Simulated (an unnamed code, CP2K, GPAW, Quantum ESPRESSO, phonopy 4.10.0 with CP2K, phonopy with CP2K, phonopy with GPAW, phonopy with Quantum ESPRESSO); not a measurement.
## NaSbSe3 (Pm-3m): zone-centre modes from displaced atoms: from forces to phonons, CP2K GFN1-xTB

phonopy 4.10.0 with CP2K 2026.2; GFN1-xTB tight binding, periodic.

The structure was built from a prototype and need not be the compound's stable phase.

It takes space group Pm-3m (No. 221, cubic). The conventional cell has a = 5.263 Å, b = 5.263 Å, c = 5.263 Å, α = 90.00°, β = 90.00°, γ = 90.00°. Na has 12 Se at 3.72 Å nearest. Nearest to Sb lie 6 Se at 2.63 Å. Se has 2 Sb at 2.63 Å and 4 Na at 3.72 Å nearest. Farther neighbours and most contacts between anions are not listed.

Worked out from the results:

```yaml
highest_optical_zone_centre_mode_no_lo_to_term: 145.4 cm⁻¹
lowest_optical_zone_centre_mode: -123.5 cm⁻¹
```

No LO-TO term; unit eigenvectors of the mass-weighted matrix. Modes at Γ, with each element's share of the kinetic energy (negative means imaginary):

| mode | frequency (cm⁻¹) | symmetry | Na % | Sb % | Se % |
| --- | --- | --- | --- | --- | --- |
| 1 | -123.5 | T1u | 83 | 1 | 16 |
| 2 | -123.5 | T1u | 83 | 1 | 16 |
| 3 | -123.5 | T1u | 83 | 1 | 16 |
| 4 | -55.2 | T2u | 0 | 0 | 100 |
| 5 | -55.2 | T2u | 0 | 0 | 100 |
| 6 | -55.2 | T2u | 0 | 0 | 100 |
| 7 | 0.0 | T1u | 6 | 32 | 62 |
| 8 | 0.0 | T1u | 6 | 32 | 62 |
| 9 | 0.0 | T1u | 6 | 32 | 62 |
| 10 | 14.0 | T1u | 11 | 49 | 40 |
| 11 | 14.0 | T1u | 11 | 49 | 40 |
| 12 | 14.0 | T1u | 11 | 49 | 40 |
| 13 | 145.4 | T1u | 0 | 18 | 82 |
| 14 | 145.4 | T1u | 0 | 18 | 82 |
| 15 | 145.4 | T1u | 0 | 18 | 82 |

Displacements in mode 2 (-123.5 cm⁻¹), the largest set to 1:
```
Na1  0.00 -0.14  1.00
Sb2  0.00 -0.01  0.04
Se3  0.00  0.02 -0.02
Se4  0.00  0.00 -0.17
Se5  0.00  0.02 -0.17
```

Displacements in mode 14 (145.4 cm⁻¹), the largest set to 1:
```
Na1  0.00 -0.01 -0.05
Sb2  0.00 -0.08 -0.39
Se3  0.00 -0.04  1.00
Se4  0.00  0.20 -0.19
Se5  0.00 -0.04 -0.19
```

The highest optical mode goes from 157 cm⁻¹ in the first level to 145 cm⁻¹ in the same cell, which was relaxed with LDA and not with GFN1-xTB.

**Question.** Which input gives these results?

The system, level and task follow from the heading and the kind of results. Meshes, cutoffs and thresholds can't be read from the results; these are the ones that the run used.

File phonons.py:

```python
import numpy as np
import phonopy

ph = phonopy.load('phonopy_disp.yaml', produce_fc=False, is_nac=False)
f = np.load('forces.npy')
ph.forces = f - f.mean(axis=1, keepdims=True)
ph.produce_force_constants()
ph.symmetrize_force_constants()
ph.run_qpoints([[0, 0, 0]])
print('THz', np.round(ph.qpoints.frequencies[0], 3))
ph.set_irreps([0, 0, 0], degeneracy_tolerance=0.05)
ph.show_irreps()
```

On the command line:

```sh
> python phonons.py
```

Measured cost: 66 s on 4 threads of Arm Neoverse V2, shared host (CP2K, forces on displaced supercells, GFN1-xTB, NaSbSe3, 5 atoms, k-mesh 8×8×8, supercell 1×1×1).

[Host names and launcher messages were left out of these logs when they were recorded.]

[Logs are printed without paths, hosts, clocks, repeated set-up lines and the standing remarks that a program may print on its own settings, such as how far it seeks lower states.]

[Hosts, paths, dates, database ids (printed as entryN), source tags and the programs' standing remarks are cut or masked in the printed files.]

[This study's Quantum ESPRESSO runs used version 7.5.]
